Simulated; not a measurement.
## SrCaC4 (Ca on 50 % of the Sr sites, one arrangement): spectral function in the small cell's zone

Wanted: the spectral function A(k,E) of SrCaC4 (Ca on 50 % of the Sr sites, one arrangement) along the parent's path.

Method: DFT, PBEsol, plane-wave PAW, default files, scalar-relativistic.

The structure was built from a prototype and need not be the compound's stable phase.

## (1) Starting point

The structure is monoclinic, space group P2/c (No. 13). The conventional cell has a = 6.821 Å, b = 4.315 Å, c = 8.531 Å, α = 90.00°, β = 122.51°, γ = 90.00°. Nearest to Sr lie 10 C at 2.69 to 3.21 Å. Nearest to Ca lie 10 C at 2.69 to 3.21 Å. Nearest to C lie 1 C at 1.15 Å and 2 Ca at 2.69 to 3.21 Å and 3 Sr at 2.71 to 2.95 Å. Nearest to C lie 1 C at 1.15 Å and 2 Sr at 2.69 to 3.21 Å and 3 Ca at 2.71 to 2.95 Å. It derives from SrC2. How the cell was made: substitutional alloy; site: Sr; solute: Ca; fraction 0.5; sites picked by the rule 'random', which a small cell need not show; lattice typed at the start. Farther neighbours are not listed.

## (2) Relaxation

Atoms near a foreign or missing neighbour move off the ideal sites, so they are relaxed first.

input.yaml

```yaml
crystal:
  lattice:
    - [6.8205777678, 0.0, 0.0]
    - [0.0, -8.6306722932, 0.0]
    - [2.2363278701, 4.3153361466, -7.1942815194]
  atoms:
    - { symbol: Sr, position: [0.5, 0.46665, 0.25] }
    - { symbol: Sr, position: [0.5, 0.96665, 0.25] }
    - { symbol: Ca, position: [0.0, 0.71665, 0.25] }
    - { symbol: Ca, position: [0.0, 0.21665, 0.25] }
    - { symbol: Ca, position: [0.5, 0.03335, 0.75] }
    - { symbol: Ca, position: [0.5, 0.53335, 0.75] }
    - { symbol: Sr, position: [0.0, 0.28335, 0.75] }
    - { symbol: Sr, position: [0.0, 0.78335, 0.75] }
    - { symbol: C, position: [0.278, 0.802, 0.439] }
    - { symbol: C, position: [0.278, 0.302, 0.439] }
    - { symbol: C, position: [0.778, 0.052, 0.439] }
    - { symbol: C, position: [0.778, 0.552, 0.439] }
    - { symbol: C, position: [0.722, 0.613, 0.061] }
    - { symbol: C, position: [0.722, 0.113, 0.061] }
    - { symbol: C, position: [0.222, 0.863, 0.061] }
    - { symbol: C, position: [0.222, 0.363, 0.061] }
    - { symbol: C, position: [0.722, 0.698, 0.561] }
    - { symbol: C, position: [0.722, 0.198, 0.561] }
    - { symbol: C, position: [0.222, 0.948, 0.561] }
    - { symbol: C, position: [0.222, 0.448, 0.561] }
    - { symbol: C, position: [0.278, 0.887, 0.939] }
    - { symbol: C, position: [0.278, 0.387, 0.939] }
    - { symbol: C, position: [0.778, 0.137, 0.939] }
    - { symbol: C, position: [0.778, 0.637, 0.939] }
kpoints:
  mp_grid: { grid: [6, 4, 4] }
scf:
  occupations: { method: fermi_dirac, width: 0.05 }
  n_extra_bands: 25
hamiltonian:
  xc: pbesol
  pseudopotentials: { kind: paw }
output:
  forces: true
relax:
  f_tol: 0.04
  max_steps: 40
```

Command:

```bash
$ dft run input.yaml --threads 8 --pin off --max-ram 12288MiB --backend cpu --events-out ev --progress --plain --runs-dir out
```

Numbers of over 12 decimals in the logs are rounded to 6 here.

What it wrote:

```text
scf.n_extra_bands = 25 over 72 filled bands (N_el = 144.0): the run solves 97 bands
Engine: dft, x86_64-unknown-linux-gnu
Pseudopotentials: kind: paw
Pseudopotential: Sr, paw, valence charge 10, recommended cutoff 420 eV (normal), Sr.paw
Pseudopotential: Ca, paw, valence charge 10, recommended cutoff 420 eV (normal), Ca.paw
Pseudopotential: C, paw, valence charge 4, recommended cutoff 420 eV (normal), C.paw
Functional definition: PBEsol
  exchange = pbesol_x
  correlation = pbesol_c
Crystal: 24 atoms, lattice volume = 423.500 Å³
Basis set: ecut = 420 eV, 8289 PW (Γ), exchange–correlation on 96×120×120 points (8 copies of the dense FFT grid, shifted against one another)
Bands: 97, of which v1, the nominal top of the filled ones, is band 72 counted from 1 (71 counted from 0)
Symmetry: 8 space group operations
Space group: P2/c (ITA 13), of the structure as read, at distance tolerance 7.5e-5 Å
k-points: 34 of 96
Non-local potential: Sr, projectors of the file, l = 0: 3, l = 1: 2, l = 2: 2
Non-local potential: Ca, projectors of the file, l = 0: 3, l = 1: 2, l = 2: 2
Non-local potential: C, projectors of the file, l = 0: 2, l = 1: 2, l = 2: 1
PAW form: soft (Blöchl's): semilocal exchange-correlation on the pseudo side does not see the compensation charge
PAW frozen core: Sr, regenerated for the run's functional, and the local potential with it (the file was generated under x = pbe(κ = 0.804, μ = 0.219515), c = pbe(β = 0.066725))
PAW frozen core: Ca, regenerated for the run's functional, and the local potential with it (the file was generated under x = pbe(κ = 0.804, μ = 0.219515), c = pbe(β = 0.066725))
PAW frozen core: C, regenerated for the run's functional, and the local potential with it (the file was generated under x = pbe(κ = 0.804, μ = 0.219515), c = pbe(β = 0.066725))
PAW one-centre angular grid: Sr, 110 points (default); XC on 64 Gauss nodes
PAW one-centre angular grid: Ca, 110 points (default); XC on 64 Gauss nodes
PAW one-centre angular grid: C, 110 points (default); XC on 64 Gauss nodes
Initial density: superposition of atomic densities (neutral atoms: chi_scale 0, normalization atom), corrected by the library's trained network
Initial wavefunctions: pseudopotential atomic-orbital guess
Functional: x = pbesol(κ = 0.804, μ = 0.123457), c = pbesol(β = 0.046)
SCF iter   1: F=—  HF=-25083.630721 eV  |F-HF|=—  |Δ(HF+E_count)|=         —  Δρ=5.99e-3  dr2=1.84e-1  ethr=1.77e-3  ⟨swp⟩=9.8  Hψ=18268  notcnv=0  defer=207
preconditioner: auto → Resta (q_TF=auto, 2.279 Å⁻¹)  ε∞=3.1  [insulator: Δε(μ)=2.256 eV  Ē_g=14.219 eV  σ=0.050 eV  W_gap=1.00  n_scr=90 (ndim 8)  ℏωp=20.4 eV  f_vac=0.000  D(μ)=0.00/eV (n_scr^D=0)  ε∞_Penn≈3.1]
SCF iter   2: F=—  HF=-25083.597057 eV  |F-HF|=—  |Δ(HF+E_count)|=   3.37e-2  Δρ=1.88e-3  dr2=1.60e-2  ethr=1.27e-4  ⟨swp⟩=2.1  Hψ=5122  notcnv=0  defer=634
SCF iter   3: F=—  HF=-25083.599406 eV  |F-HF|=—  |Δ(HF+E_count)|=   2.35e-3  Δρ=5.36e-4  dr2=1.15e-3  ethr=1.11e-5  ⟨swp⟩=2.0  Hψ=3752  notcnv=0  defer=634
SCF iter   4: F=—  HF=-25083.600238 eV  |F-HF|=—  |Δ(HF+E_count)|=   8.32e-4  Δρ=1.03e-4  dr2=5.93e-5  ethr=7.97e-7  ⟨swp⟩=2.8  Hψ=4965  notcnv=0  defer=634
iter 5 did not close the SCF: its close was put off for the readings that it lacked (scf_convergence_deferred on its scf_iter line)
SCF iter   5: F=-25083.600264 eV  HF=-25083.600264 eV  |F-HF|=4.56e-7  |Δ(HF+E_count)|=   2.55e-5  Δρ=3.41e-5  dr2=6.84e-6  ethr=4.12e-8  ⟨swp⟩=2.0  Hψ=3932  notcnv=0  defer=634
SCF iter   6: F=-25083.600266 eV  HF=-25083.600266 eV  |F-HF|=1.98e-7  |Δ(HF+E_count)|=   1.93e-6  Δρ=1.15e-5  dr2=6.24e-7  ethr=4.75e-9  ⟨swp⟩=2.0  Hψ=9938  notcnv=0
SCF 1 converged in 6 iterations: F = -25083.600266 eV  dr2 = 6.24e-7
  greatest PAW one-centre occupation: 0.995 electrons in one spin orbital (limit 2), on the Ca atom at site 5 (counted from 0), in its partial waves of l = 0
relax step   1: F+E_penalty+E_count = -25083.60026611 eV  Δ(F+E_penalty+E_count) = +0.000e0 eV  max|allowed force component| = 8.858e0 eV/Å  Δτ_max = 0.0000 Å  (6 SCF iters, dr2 threshold 4.00e-5 eV, accepted)
Initial density: handed on by an earlier stage of this run
Initial wavefunctions: those handed on with the density
SCF iter   1: F=—  HF=-25090.553717 eV  |F-HF|=—  |Δ(HF+E_count)|=         —  Δρ=4.61e-2  dr2=7.91e0  ethr=3.10e-3  ⟨swp⟩=6.9  Hψ=13023  notcnv=0  defer=248
preconditioner: auto → Resta (q_TF=auto, 2.279 Å⁻¹)  ε∞=3.8  [insulator: Δε(μ)=1.579 eV  Ē_g=10.938 eV  σ=0.050 eV  W_gap=1.00  n_scr=90 (ndim 8)  ℏωp=18.4 eV  f_vac=0.000  D(μ)=0.00/eV (n_scr^D=0)  ε∞_Penn≈3.8]
SCF iter   2: F=—  HF=-25088.460657 eV  |F-HF|=—  |Δ(HF+E_count)|=    2.09e0  Δρ=1.92e-2  dr2=1.02e0  ethr=3.10e-3  ⟨swp⟩=3.0  Hψ=5529  notcnv=0  defer=630
SCF iter   3: F=—  HF=-25088.196572 eV  |F-HF|=—  |Δ(HF+E_count)|=   2.64e-1  Δρ=3.58e-3  dr2=4.15e-2  ethr=7.08e-4  ⟨swp⟩=2.0  Hψ=4249  notcnv=0  defer=630
SCF iter   4: F=—  HF=-25088.191738 eV  |F-HF|=—  |Δ(HF+E_count)|=   4.83e-3  Δρ=7.50e-4  dr2=3.43e-3  ethr=2.88e-5  ⟨swp⟩=2.0  Hψ=4281  notcnv=0  defer=630
SCF iter   5: F=—  HF=-25088.192054 eV  |F-HF|=—  |Δ(HF+E_count)|=   3.16e-4  Δρ=1.81e-4  dr2=9.98e-5  ethr=2.38e-6  ⟨swp⟩=2.1  Hψ=4392  notcnv=0  defer=630
SCF iter   6: F=-25088.192095 eV  HF=-25088.192100 eV  |F-HF|=4.86e-6  |Δ(HF+E_count)|=   4.61e-5  Δρ=3.91e-5  dr2=1.03e-5  ethr=6.93e-8  ⟨swp⟩=5.0  Hψ=10980  notcnv=0
SCF 2 converged in 6 iterations: F = -25088.192095 eV  dr2 = 1.03e-5
  greatest PAW one-centre occupation: 0.996 electrons in one spin orbital (limit 2), on the Ca atom at site 5 (counted from 0), in its partial waves of l = 0
relax step   2: F+E_penalty+E_count = -25088.19209506 eV  Δ(F+E_penalty+E_count) = -4.592e0 eV  max|allowed force component| = 2.403e0 eV/Å  Δτ_max = 0.1948 Å  (6 SCF iters, dr2 threshold 1.00e-4 eV, accepted)
iter 1 solved again at ethr=1.34e-3 eV; its pass at ethr=3.10e-3 eV (dr2=1.93e0 eV) is discarded
SCF iter   1: F=—  HF=-25088.242345 eV  |F-HF|=—  |Δ(HF+E_count)|=         —  Δρ=2.75e-2  dr2=1.96e0  ethr=1.34e-3  ⟨swp⟩=1.0  Hψ=16308  notcnv=0  defer=188
preconditioner: auto → Resta (q_TF=auto, 2.279 Å⁻¹)  ε∞=3.2  [insulator: Δε(μ)=1.796 eV  Ē_g=13.792 eV  σ=0.050 eV  W_gap=1.00  n_scr=90 (ndim 8)  ℏωp=20.4 eV  f_vac=0.000  D(μ)=0.00/eV (n_scr^D=0)  ε∞_Penn≈3.2]
SCF iter   2: F=—  HF=-25087.790514 eV  |F-HF|=—  |Δ(HF+E_count)|=   4.52e-1  Δρ=1.31e-2  dr2=4.50e-1  ethr=1.34e-3  ⟨swp⟩=2.0  Hψ=3105  notcnv=0  defer=188
SCF iter   3: F=—  HF=-25087.686270 eV  |F-HF|=—  |Δ(HF+E_count)|=   1.04e-1  Δρ=1.40e-3  dr2=6.39e-3  ethr=3.13e-4  ⟨swp⟩=2.9  Hψ=4711  notcnv=0  defer=560
SCF iter   4: F=—  HF=-25087.686867 eV  |F-HF|=—  |Δ(HF+E_count)|=   5.97e-4  Δρ=2.74e-4  dr2=4.67e-4  ethr=4.44e-6  ⟨swp⟩=2.0  Hψ=5394  notcnv=0  defer=642
iter 5 did not close the SCF: its close was put off for the readings that it lacked (scf_convergence_deferred on its scf_iter line)
SCF iter   5: F=-25087.686907 eV  HF=-25087.686890 eV  |F-HF|=1.74e-5  |Δ(HF+E_count)|=   2.26e-5  Δρ=8.64e-5  dr2=3.54e-5  ethr=3.24e-7  ⟨swp⟩=2.2  Hψ=4402  notcnv=0  defer=642
SCF iter   6: F=-25087.686913 eV  HF=-25087.686913 eV  |F-HF|=1.55e-8  |Δ(HF+E_count)|=   2.28e-5  Δρ=1.55e-5  dr2=1.00e-6  ethr=2.46e-8  ⟨swp⟩=3.0  Hψ=10482  notcnv=0
SCF 3 converged in 6 iterations: F = -25087.686913 eV  dr2 = 1.00e-6
relax step   3: F+E_penalty+E_count = -25087.68691273 eV  Δ(F+E_penalty+E_count) = +5.052e-1 eV  max|allowed force component| = 3.769e0 eV/Å  Δτ_max = 0.1950 Å  (6 SCF iters, dr2 threshold 1.00e-4 eV, rejected (line search))
[...]
relax step   4: F+E_penalty+E_count = -25088.48555392 eV  Δ(F+E_penalty+E_count) = -2.935e-1 eV  max|allowed force component| = 2.029e0 eV/Å  Δτ_max = 0.0951 Å  (7 SCF iters, accepted)
[...]
relax step   5: F+E_penalty+E_count = -25088.75133457 eV  Δ(F+E_penalty+E_count) = -2.658e-1 eV  max|allowed force component| = 9.626e-2 eV/Å  Δτ_max = 0.0439 Å  (5 SCF iters, dr2 threshold 1.00e-4 eV, accepted)
[...]
relax step   6: F+E_penalty+E_count = -25088.75368505 eV  Δ(F+E_penalty+E_count) = -2.350e-3 eV  max|allowed force component| = 9.884e-2 eV/Å  Δτ_max = 0.0078 Å  (5 SCF iters, accepted)
SCF iter   1: F=—  HF=-25088.756398 eV  |F-HF|=—  |Δ(HF+E_count)|=         —  Δρ=1.16e-3  dr2=3.26e-3  ethr=2.34e-5  ⟨swp⟩=2.1  Hψ=5680  notcnv=0  defer=630
preconditioner: auto → Resta (q_TF=auto, 2.279 Å⁻¹)  ε∞=3.1  [insulator: Δε(μ)=1.861 eV  Ē_g=13.984 eV  σ=0.050 eV  W_gap=1.00  n_scr=90 (ndim 8)  ℏωp=20.4 eV  f_vac=0.000  D(μ)=0.00/eV (n_scr^D=0)  ε∞_Penn≈3.1]
SCF iter   2: F=—  HF=-25088.755679 eV  |F-HF|=—  |Δ(HF+E_count)|=   7.19e-4  Δρ=5.46e-4  dr2=7.04e-4  ethr=2.27e-6  ⟨swp⟩=1.1  Hψ=3841  notcnv=0  defer=630
SCF iter   3: F=—  HF=-25088.755549 eV  |F-HF|=—  |Δ(HF+E_count)|=   1.30e-4  Δρ=5.91e-5  dr2=1.03e-5  ethr=4.89e-7  ⟨swp⟩=2.0  Hψ=4010  notcnv=0  defer=630
SCF iter   4: F=—  HF=-25088.754932 eV  |F-HF|=—  |Δ(HF+E_count)|=   6.17e-4  Δρ=1.30e-5  dr2=1.06e-6  ethr=7.15e-9  ⟨swp⟩=2.0  Hψ=4061  notcnv=0  defer=630
SCF iter   5: F=-25088.754932 eV  HF=-25088.754932 eV  |F-HF|=7.89e-9  |Δ(HF+E_count)|=   1.24e-7  Δρ=4.17e-6  dr2=6.57e-8  ethr=6.94e-11  ⟨swp⟩=4.0  Hψ=13402  notcnv=0
SCF 7 converged in 5 iterations: F = -25088.754932 eV  dr2 = 6.57e-8
relax step   7: F+E_penalty+E_count = -25088.75493232 eV  Δ(F+E_penalty+E_count) = -1.247e-3 eV  max|allowed force component| = 5.425e-3 eV/Å  Δτ_max = 0.0064 Å  (5 SCF iters, accepted)
SCF converged after 5 iterations
Free energy (F): -25088.754932 eV
Harris-Foulkes:  -25088.754932 eV  (|F-HF|=7.89e-9)
Internal energy: -25088.754932 eV  (E = F + TS)
E sigma→0 (E₀):  -25088.754932 eV
Fermi energy:    5.416338 eV
--- Per-component energies (eV) ---
  E_band       = -1068.937738
  E_kinetic    = 3465.553630
  E_local      = -7539.825549  (includes V_loc(G=0)·N_el)
  E_nonlocal   = 1522.198248
  E_hartree    = 2130.974345
  E_xc         = -1976.198663
  E_vxc        = -2253.015147  (∫ρ·V_xc dr)
  E_paw        = -15444.027294  (= ΣΔE_a)
  E_vpaw       = -525.793419  (= ΣTr[D̂ρ^β])
  E_aug_tail   = 0.000085  (compensation charges beyond the density's cutoff)
  E_ewald      = -7248.779907
  E_core_change = 1.350175  (= ΣΔE_core)
  E_smearing   = -0.000000  (= −TS)
  E_closure    = -0.000000  (closes the sum)
  Σ components = -25088.754932   (vs F -25088.754932, Δ=0.00e0)
--- Forces (eV/Å), atoms counted from 1 ---
  atom   1  Sr     0.00000000    -0.00167793    -0.00000000
  atom   2  Sr     0.00000000    -0.00167793    -0.00000000
  atom   3  Ca     0.00000000     0.00054101     0.00000000
  atom   4  Ca     0.00000000     0.00054101     0.00000000
  atom   5  Ca     0.00000000    -0.00054101     0.00000000
  atom   6  Ca     0.00000000    -0.00054101     0.00000000
  atom   7  Sr    -0.00000000     0.00167793    -0.00000000
  atom   8  Sr    -0.00000000     0.00167793    -0.00000000
  atom   9  C     -0.00244211     0.00491903     0.00542466
  atom  10  C     -0.00244211     0.00491903     0.00542466
  atom  11  C     -0.00088997    -0.00059893    -0.00031874
  atom  12  C     -0.00088997    -0.00059893    -0.00031874
  atom  13  C      0.00244211     0.00491903    -0.00542466
  atom  14  C      0.00244211     0.00491903    -0.00542466
  atom  15  C      0.00088997    -0.00059893     0.00031874
  atom  16  C      0.00088997    -0.00059893     0.00031874
  atom  17  C      0.00088997     0.00059893     0.00031874
  atom  18  C      0.00088997     0.00059893     0.00031874
  atom  19  C      0.00244211    -0.00491903    -0.00542466
  atom  20  C      0.00244211    -0.00491903    -0.00542466
  atom  21  C     -0.00088997     0.00059893    -0.00031874
  atom  22  C     -0.00088997     0.00059893    -0.00031874
  atom  23  C     -0.00244211    -0.00491903     0.00542466
  atom  24  C     -0.00244211    -0.00491903     0.00542466
  max |Σ_I F_I| component: 4.34e-18 eV/Å
--- Relaxed structure (7 steps of the walk, 6 accepted, 0 SCFs on fresh bases) ---
  F+E_penalty+E_count = -25088.75493232 eV   max|allowed force component| = 5.425e-3 eV/Å
  atoms:
    - { symbol: Sr, position: [0.5, 0.466927, 0.250000] }
    - { symbol: Sr, position: [0.5, 0.966927, 0.250000] }
    - { symbol: Ca, position: [0.0, 0.718625, 0.250000] }
    - { symbol: Ca, position: [0.0, 0.218625, 0.250000] }
    - { symbol: Ca, position: [0.500000, 0.031375, 0.750000] }
    - { symbol: Ca, position: [0.500000, 0.531375, 0.750000] }
    - { symbol: Sr, position: [-2.7755575615628914e-17, 0.283073, 0.750000] }
    - { symbol: Sr, position: [-2.7755575615628914e-17, 0.783073, 0.750000] }
    - { symbol: C, position: [0.259054, 0.794888, 0.435045] }
    - { symbol: C, position: [0.259054, 0.294888, 0.435045] }
    - { symbol: C, position: [0.788830, 0.042861, 0.446149] }
    - { symbol: C, position: [0.788830, 0.542861, 0.446149] }
    - { symbol: C, position: [0.740946, 0.609843, 0.064955] }
    - { symbol: C, position: [0.740946, 0.109843, 0.064955] }
    - { symbol: C, position: [0.211170, 0.846713, 0.053851] }
    - { symbol: C, position: [0.211170, 0.346713, 0.053851] }
    - { symbol: C, position: [0.711170, 0.707139, 0.553851] }
    - { symbol: C, position: [0.711170, 0.207139, 0.553851] }
    - { symbol: C, position: [0.240946, 0.955112, 0.564955] }
    - { symbol: C, position: [0.240946, 0.455112, 0.564955] }
    - { symbol: C, position: [0.288830, 0.903287, 0.946149] }
    - { symbol: C, position: [0.288830, 0.403287, 0.946149] }
    - { symbol: C, position: [0.759054, 0.140157, 0.935045] }
    - { symbol: C, position: [0.759054, 0.640157, 0.935045] }
```

Run time: 47 s. Hardware: 8 threads of Intel Xeon at 2.60GHz (Ice Lake), shared host; peak memory 2.6 GiB.

The steps of the relaxation:

| step | energy less that of the first step (eV) | largest force component (eV/Å) |
| --- | --- | --- |
| 1 | 0.0000 | 8.8580 |
| 2 | -4.5918 | 2.4034 |
| 3 | -4.0866 | 3.7687 |
| 4 | -4.8853 | 2.0294 |
| 5 | -5.1511 | 0.0963 |
| 6 | -5.1534 | 0.0988 |
| 7 | -5.1547 | 0.0054 |

Relaxation step 3 was tried and not accepted.

The run keeps the 8 symmetry operations that it works with, so distortions that break them were not tested.

The atoms that moved most (Å):

| atom | dx | dy | dz | length |
| --- | --- | --- | --- | --- |
| C17 | -0.090 | -0.110 | 0.051 | 0.151 |
| C22 | 0.090 | -0.110 | -0.051 | 0.151 |
| C18 | -0.090 | -0.110 | 0.051 | 0.151 |
| C12 | 0.090 | 0.110 | -0.051 | 0.151 |
| C21 | 0.090 | -0.110 | -0.051 | 0.151 |
| C16 | -0.090 | 0.110 | 0.051 | 0.151 |
| C11 | 0.090 | 0.110 | -0.051 | 0.151 |
| C15 | -0.090 | 0.110 | 0.051 | 0.151 |

This step gave:

| Quantity | Value |
| --- | --- |
| free energy | -25088.7549 eV |
| Fermi energy | 5.416 eV |
| gap by band count | 1.862 eV |
| symmetry operations | 8 |

The relaxation ends 215 meV an atom lower, with a largest force component of 0.0054 eV/Å.

(Continued in part 2 of 4.)

[Logs are printed without paths, hosts, clocks, repeated set-up lines and the standing remarks that a program may print on its own settings, such as how far it seeks lower states.]

[Hosts, paths, dates, database ids (printed as entryN), source tags and the programs' standing remarks are cut or masked in the printed files.]

[Maps of the electrostatic potential energy from the program leave out the sawtooth potential of an applied field or a dipole correction, so their vacuum need not be flat; work functions include it.]
